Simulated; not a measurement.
# SiC/TaC: a contact from a semiconductor to a metal, part 4 of 6

Aim: where the metal's Fermi level sits in the semiconductor's gap in SiC/TaC, and what the stack passes. The semiconductor is SiC zinc blende(111), undoped, with its far face capped by hydrogen, and the metal is TaC rock salt(111), with SiC wurtzite(0001) between them (whole bilayers). After relaxation the nearest pair at the metal is Ta–C at 2.69 Å, along the normal. The common net has a side of 3.097 Å, which strains the semiconductor by +0.0 %, the layer between by +0.2 % and the metal by -2.2 %, against typed lattice constants near PBE's. The first steps treat the bulk crystals alone.

PBE DFT, plane waves, PAW files (the session's first sound run).

So far, transmission at the Fermi level (a spin, zone mean): step 5 (T(E) from the semiconductor into the metal, atomic planes …) 0.00124. Also channels of the lower lead: step 5 0.0278.

### Step 6. The contact's transmission, atomic planes in the barrier 16, gap between the electrodes 22.32 Å

Level of this step: PBE DFT, plane waves, PAW files; ballistic transmission by layer matching between semi-infinite leads.

System of this step: SiC/TaC. The cell holds 44 atoms: 21 C, 15 Si, 7 Ta and 1 H. Cell: a = 3.097 Å, b = 3.097 Å, c = 68.981 Å, α = 90.0°, β = 90.0°, γ = 120.0°. Regions: left electrode, 14 atoms (7 C and 7 Si); barrier, 16 atoms (8 C and 8 Si); right electrode, 13 atoms (7 Ta and 6 C). Vacuum lies along c.

A thicker layer between them.

input.yaml

```yaml
crystal:
  lattice:
    - [3.097, 0.0, 0.0]
    - [-1.5485, 2.6820806755, 0.0]
    - [0.0, 0.0, 68.9807473622]
  atoms:
    - { symbol: C, position: [0.66666667, 0.33333333, 0.1174240685] }
    - { symbol: Si, position: [0.0, 0.0, 0.1265876302] }
    - { symbol: C, position: [0.0, 0.0, 0.1540817233] }
    - { symbol: Si, position: [0.33333333, 0.66666667, 0.163245285] }
    - { symbol: C, position: [0.33333333, 0.66666667, 0.1907393782] }
    - { symbol: Si, position: [0.66666667, 0.33333333, 0.1999029399] }
    - { symbol: C, position: [0.66666667, 0.33333333, 0.2273970331] }
    - { symbol: Si, position: [0.0, 0.0, 0.2365605948] }
    - { symbol: C, position: [0.0, 0.0, 0.264054688] }
    - { symbol: Si, position: [0.33333333, 0.66666667, 0.2732182497] }
    - { symbol: C, position: [0.33333333, 0.66666667, 0.3007123429] }
    - { symbol: Si, position: [0.66666667, 0.33333333, 0.3098759046] }
    - { symbol: C, position: [0.66666667, 0.33333333, 0.3374108768] }
    - { symbol: Si, position: [0.0, 0.0, 0.3464634075] }
    - { symbol: C, position: [0.0, 0.0, 0.3740531906] }
    - { symbol: Si, position: [0.33333333, 0.66666667, 0.3831319463] }
    - { symbol: C, position: [0.33333333, 0.66666667, 0.4108256146] }
    - { symbol: Si, position: [0.0, 0.0, 0.419894837] }
    - { symbol: C, position: [0.0, 0.0, 0.4475891719] }
    - { symbol: Si, position: [0.33333333, 0.66666667, 0.4566376342] }
    - { symbol: C, position: [0.33333333, 0.66666667, 0.4842077528] }
    - { symbol: Si, position: [0.0, 0.0, 0.4932769753] }
    - { symbol: C, position: [0.0, 0.0, 0.5209713101] }
    - { symbol: Si, position: [0.33333333, 0.66666667, 0.5300197724] }
    - { symbol: C, position: [0.33333333, 0.66666667, 0.5575898911] }
    - { symbol: Si, position: [0.0, 0.0, 0.5666591135] }
    - { symbol: C, position: [0.0, 0.0, 0.5943534484] }
    - { symbol: Si, position: [0.33333333, 0.66666667, 0.6034019107] }
    - { symbol: C, position: [0.33333333, 0.66666667, 0.6309720293] }
    - { symbol: Si, position: [0.0, 0.0, 0.6402495735] }
    - { symbol: Ta, position: [0.33333333, 0.66666667, 0.6700386955] }
    - { symbol: C, position: [0.66666667, 0.33333333, 0.6887564879] }
    - { symbol: Ta, position: [0.0, 0.0, 0.7082692316] }
    - { symbol: C, position: [0.33333333, 0.66666667, 0.7272945494] }
    - { symbol: Ta, position: [0.66666667, 0.33333333, 0.7463198673] }
    - { symbol: C, position: [0.0, 0.0, 0.7653451851] }
    - { symbol: Ta, position: [0.33333333, 0.66666667, 0.7843705029] }
    - { symbol: C, position: [0.66666667, 0.33333333, 0.8033958208] }
    - { symbol: Ta, position: [0.0, 0.0, 0.8224211386] }
    - { symbol: C, position: [0.33333333, 0.66666667, 0.8414464565] }
    - { symbol: Ta, position: [0.66666667, 0.33333333, 0.8604717743] }
    - { symbol: C, position: [0.0, 0.0, 0.8794970921] }
    - { symbol: Ta, position: [0.33333333, 0.66666667, 0.89852241] }
    - { symbol: H, position: [0.66666667, 0.33333333, 0.10147759] }
kpoints:
  mp_grid: { grid: [12, 12, 1] }
scf:
  occupations: { method: fermi_dirac, width: 0.1 }
  max_iter: 150
hamiltonian:
  xc: pbe
efield:
  axis: 3
  dipole_correction: true
output:
  transmission:
    kmesh: [18, 18]
    e_range: [-2.5, 2.5]
    de: 0.05
    leads: [[5, 7], [36, 38]]
  dos: { projected: true, e_range: [-6, 5], de: 0.05 }
  write_potential: true
  write_density: true
  volumetric_format: npy
```

Launch:

```
> dft run input.yaml --threads 4 --pin off --max-ram 16384MiB --backend cpu --events-out ev --progress --plain --runs-dir out
```

Numbers of over 12 decimals in the logs are rounded to 6 here.

Output:

```text
[...]
Crystal: 44 atoms, lattice volume = 572.982 Å³
Basis set: ecut = 420 eV, 11151 PW (Γ)
Bands: 162, of which v1, the nominal top of the filled ones, is band 118 counted from 1 (117 counted from 0)
Symmetry: 6 space group operations
[...]
k-points: 19 of 144 (time reversal used)
[...]
SCF iter   1: F=—  HF=-84360.612784 eV  |F-HF|=—  |Δ(HF+E_count)|=         —  Δρ=5.58e-3  dr2=2.06e1  ethr=1.77e-3  p=-0.090 e·Å  D=-2.86e-2 V/Å  ΔV_dip=1.97 eV  dr2_dipole=7.95e0  V_vac-E_F(+/−)=4.96/3.03 eV  ⟨swp⟩=8.2  Hψ=16650  notcnv=0  defer=197
[...]
SCF iter  26: F=-84360.391034 eV  HF=-84360.391034 eV  |F-HF|=1.17e-7  |Δ(HF+E_count)|=   8.45e-9  Δρ=4.39e-7  dr2=5.61e-8  ethr=4.24e-11  p=-0.093 e·Å  D=-2.93e-2 V/Å  ΔV_dip=2.02 eV  dr2_dipole=6.26e-8  V_vac-E_F(+/−)=4.77/2.81 eV  ⟨swp⟩=18.5  Hψ=15829  notcnv=0
[...]
SCF 1 converged in 26 iterations: F = -84360.391034 eV  dr2 = 5.61e-8
[...]
transmission: 259 of 2553 steps passed
transmission: 511 of 2553 steps passed
[...]
transmission: 2553 of 2553 steps passed
[...]
SCF converged after 26 iterations
Free energy (F): -84360.391034 eV
[...]
Internal energy: -84360.210108 eV  (E = F + TS)
E sigma→0 (E₀):  -84360.300571 eV
Entropy (-TS):   -0.180926 eV (-4.112 meV/atom)
Fermi energy:    10.683738 eV
Dipole field:    D = -0.029131 V/Å  (p = -0.092243 e·Å, saw-weighted, corrected)
Work function:   Φ+ = 4.7618 eV (in doubt: plateau slope 4.4e-1 eV/Å)   Φ− = 2.8156 eV
[...]
--- Band table (eV; the first three rows and the last of 19) ---
  k-point 0: bands = [... 114 lower, 9.6674, 9.8739, 10.0629, 10.2995, 10.2995, 10.5881, 10.7681, 10.7681, ... 40 higher]
  k-point 1: bands = [... 114 lower, 9.5876, 9.8512, 9.9378, 10.1760, 10.3188, 10.5955, 10.8931, 10.9721, ... 40 higher]
  k-point 2: bands = [... 114 lower, 9.0667, 9.5058, 9.9584, 10.4003, 10.4650, 10.7286, 10.9127, 11.1920, ... 40 higher]
  k-point 18: bands = [... 114 lower, 10.0311, 10.3202, 11.3846, 11.5818, 11.5868, 11.6710, 11.9933, 12.0064, ... 40 higher]
--- Transmission ---
  basis      : 73 plane waves across, 69 finite elements along
  points     : 37, standing for a mesh of 18 x 18
[...]
channels       : 2.777778e-2 a spin
[...]
slowest decay  : 0.0831 /Å at (0.4444, 0.0556)
[...]
channels       : 1.203704e0 a spin
[...]
slowest decay  : 0.3051 /Å at (0.3333, 0.3333)
  junction   : crystal 0 to crystal 1, 19.48 to 53.98 Å
    transmission   : 3.036969e-5 a spin
[...]
```

It took 3.9 min on 4 threads of Arm Neoverse V2, shared host; peak memory 3.2 GiB; 15 min of CPU time.

Numbers from this step:

| Item | Value |
| --- | --- |
| free energy | -84360.3910 eV |
| Fermi energy | 10.68 eV |
| transmission at the Fermi level (a spin, zone mean) | 3.04e-5 |
| potential step in the lower lead | 105.2 meV |

One spin. Transmission, zone mean against energy, zero at the Fermi level:

| energy (eV) | transmission, zone mean |
| --- | --- |
| -2.50 | 0.0316 |
| -2.35 | 0.0184 |
| -2.25 | 0.0109 |
| -2.10 | 0.00319 |
| -1.95 | 5.8e-4 |
| -1.80 | 1.2e-4 |
| -1.70 | 7.9e-5 |
| -1.55 | 7.7e-11 |
| -1.40 | 0 |
| -1.30 | 0 |
| -1.15 | 0 |
| -1.00 | 0 |
| -0.90 | 0 |
| -0.75 | 0 |
| -0.60 | 0 |
| -0.45 | 0 |
| -0.35 | 0 |
| -0.20 | 0 |
| -0.05 | 7.0e-6 |
| 0.00 | 3.0e-5 |
| 0.05 | 2.2e-5 |
| 0.20 | 6.2e-5 |
| 0.35 | 1.6e-4 |
| 0.45 | 2.4e-4 |
| 0.60 | 5.7e-4 |
| 0.75 | 0.00166 |
| 0.90 | 0.00882 |
| 1.00 | 0.0114 |
| 1.15 | 0.0103 |
| 1.30 | 0.0318 |
| 1.35 | 0.0615 |
| 1.40 | 0.0445 |
| 1.55 | 0.0911 |
| 1.65 | 0.163 |
| 1.70 | 0.137 |
| 1.80 | 0.140 |
| 1.95 | 0.139 |
| 2.05 | 0.191 |
| 2.10 | 0.163 |
| 2.25 | 0.195 |
| 2.30 | 0.206 |
| 2.35 | 0.206 |
| 2.50 | 0.209 |

One spin. Table of open channels, zone mean by energy, zero at the Fermi level:

| energy (eV) | lower lead | upper lead |
| --- | --- | --- |
| -2.400 | 0.861 | 0.407 |
| -2.200 | 0.620 | 0.333 |
| -2.000 | 0.435 | 0.333 |
| -1.800 | 0.287 | 0.361 |
| -1.600 | 0.120 | 0.590 |
| -1.400 | 0 | 0.664 |
| -1.200 | 0 | 0.830 |
| -1.000 | 0 | 0.861 |
| -0.800 | 0 | 0.972 |
| -0.600 | 0 | 1.02 |
| -0.400 | 0 | 1.07 |
| -0.200 | 0 | 1.13 |
| 0.000 | 0.0278 | 1.20 |
| 0.200 | 0.0648 | 1.33 |
| 0.400 | 0.120 | 1.37 |
| 0.600 | 0.139 | 1.46 |
| 0.800 | 0.213 | 1.49 |
| 1.000 | 0.306 | 1.67 |
| 1.200 | 0.343 | 1.78 |
| 1.400 | 0.361 | 1.80 |
| 1.600 | 0.472 | 1.64 |
| 1.800 | 0.528 | 1.88 |
| 2.000 | 0.602 | 2.10 |
| 2.200 | 0.639 | 2.14 |
| 2.400 | 0.806 | 2.27 |

Transmission over k1 and k2. At 0.0000 eV from the Fermi level.

Ten even steps from '0' (0.00 × 1e-3) to '9' (1.25 × 1e-3):
```
090000000900000000
000000000000000000
000000000000000000
000000000000000000
000000000000000000
000000000000000000
000000000000000000
000000000000000000
690000000000000009
000000000000000000
000000000000000000
000000000000000000
000000000000000000
000000000000000000
000000000000000000
000000000000000000
000000000900000009
600000000600000000
```
Columns: k1 (b1) from -0.5 to 0.444; rows upwards: k2 (b2) from -0.5 to 0.444.

Projected DOS an atom over height of the atomic layer and energy from the Fermi level. Layers: H C Si C Si C Si C Si C Si C Si C Si C Si C Si C Si C Si C Si C Si C Si C Si Ta C Ta C Ta C Ta C Ta C Ta C Ta; projections on atoms miss part of the total, and the computed bands can run out at the top of the range; a column is the mean of 3 neighbouring layers, the last of those left over.

Ten even steps from '0' (0.00 states/eV) to '9' (1.46 states/eV), each cell a mean:
```
111111223232122
112221212245342
122121211136575
112221222136464
101111112136364
001011111136357
000011211134244
000000001133233
000000000033222
000000000022223
000000000012116
000000000011115
000000000001113
110100000011123
121211000021110
242322121111001
242434232331112
243434353332234
243434343444456
232334333469996
222223232346763
222222222233222
```
Columns: height of the atomic layer (Å) from 7.94 to 61.3 (not evenly spaced); rows upwards: energy from the Fermi level (eV) from -6 to 5.

The semiconductor's channels close between -1.50 and -0.10 eV. In the worse lead the potential repeats within 105 meV, which the program flags as too much for a lead, so a field runs through the lead, as a polar stacking gives, or the lead is short. At one or more of this run's solves the program warned of density in the dipole ramp over its bound, where dipole, forces and levels can be off.

(Continued in part 5 of 6.)

[Logs are printed without paths, hosts, clocks, repeated set-up lines and the standing remarks that a program may print on its own settings, such as how far it seeks lower states.]

[Hosts, paths, dates, database ids (printed as entryN), source tags and the programs' standing remarks are cut or masked in the printed files.]
